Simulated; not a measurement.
Entries from a set of simulations; values are calculated unless marked as measured.

## Electron–phonon scattering in V3AuC antiperovskite

Symmetry: Pm-3m, No. 221, cubic system. Conventional cell: a = 4.000 Å, b = 4.000 Å, c = 4.000 Å, α = 90.00°, β = 90.00°, γ = 90.00°. Nearest to Au lie 12 V at 2.83 Å. Nearest to V lie 2 C at 2.00 Å and 4 Au at 2.83 Å and 8 V at 2.83 Å. Nearest to C lie 6 V at 2.00 Å. Farther neighbours are not listed.

```xyz
5
Lattice="3.9999 0.0000 0.0000 0.0000 3.9999 0.0000 0.0000 0.0000 3.9999" Properties=species:S:1:pos:R:3 pbc="T T T"
Au    0.0000    0.0000    0.0000
V     1.9999    1.9999    0.0000
V     1.9999    0.0000    1.9999
V     0.0000    1.9999    1.9999
C     1.9999    1.9999    1.9999
```

```
method                                          : DFT PBE, scalar-relativistic, plane waves, PAW
program                                         : unnamed code
settings of one run                             : cutoff 420 eV, 8×8×8 k-mesh, Methfessel-Paxton occupations, smearing width 0.2 eV, 12×12×12 scattering mesh, 2×2×2 q-mesh
cost                                            : 7 runs, 25 min in all on 4 threads of Arm Neoverse V1, shared host (the runs of this entry)
notes                                           : The structure was built from a prototype and need not be the compound’s stable phase. This run has no spin polarisation, although V can carry a moment. The resistivity is not converged: the component that moves most changes by 22 % between the two finest meshes at 300 K. No spin–orbit coupling, which matters for Au. The structure is a hand-built model. In the run quoted no mode is imaginary at the wavevectors of the 2×2×2 mesh; wavevectors off that mesh are interpolated. Only scattering by harmonic phonons counts; impurities, grain boundaries and thermal expansion are left out. The structure was built by hand as an ordered model, and its stability against other phases was not tested.
run                                             : PBE, q 2×2×2, k 8×8×8, scattering 12×12×12
coupling constant λ                             : 0.213
log mean phonon energy ħω_log                   : 19.1 meV
states at the Fermi level                       : 1.64 states/eV/spin/cell
resistivity at 300 K                            : 30.3 μΩ cm
Drude plasma energy                             : 2.90 eV
resistivity times mean free path                : 14.8 × 10⁻¹⁶ Ω m²
Hall coefficient at 300 K                       : -7.3 × 10⁻¹¹ m³/C
change between its two finest scattering meshes : λ 13 %, resistivity at 300 K 22 %
time of that run                                : 9.5 min
```

On the last rung that gave a resistivity at the base settings (q 2×2×2, k 8×8×8, scattering 12×12×12), V3AuC antiperovskite has λ = 0.21 and a phonon-limited resistivity of 30.3 μΩ cm at 300 K.

[Logs are printed without paths, hosts, clocks, repeated set-up lines and the standing remarks that a program may print on its own settings, such as how far it seeks lower states.]

[Hosts, paths, dates, database ids (printed as entryN), source tags and the programs' standing remarks are cut or masked in the printed files.]
